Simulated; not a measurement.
The electronic bands computed for Cu wire along [110], 4 atoms a period.

Method: DFT PBE, plane waves, PAW; bands of a perfect wire; PAW set soft_1. Run with cutoff 420 eV, 1×1×33 k-mesh, smearing width 0.05 eV, PAW set soft 1. The program's warnings: xc potential rough in thin density.

The electronic bands at the labelled points (eV, zero at the Fermi level):

```
  point  band 36  band 37  band 38  band 39  band 40  band 41  band 42  band 43
      Γ    -1.24    -1.23    -1.18    -1.18     0.51     0.98     1.19     3.37
halfway    -1.46    -1.39    -0.48     0.00     2.02     3.09     3.33     5.34
      Z    -1.20     1.00     1.19     2.33     3.06     5.17     5.51     6.20
```

Describe the result.

Of the bands kept, 3 cross the Fermi level on this path. An even count of 76 valence electrons could fill 38 bands, but bands overlap in energy here, so the system is a metal.

Measured cost: 8.2 s on 4 threads of Arm Neoverse V2, shared host (SCF, bands and DOS, PBE, Cu, 4 atoms, k-mesh 1×1×33, cutoff 420 eV).

[Logs are printed without paths, hosts, clocks, repeated set-up lines and the standing remarks that a program may print on its own settings, such as how far it seeks lower states.]

[Hosts, paths, dates, database ids (printed as entryN), source tags and the programs' standing remarks are cut or masked in the printed files.]
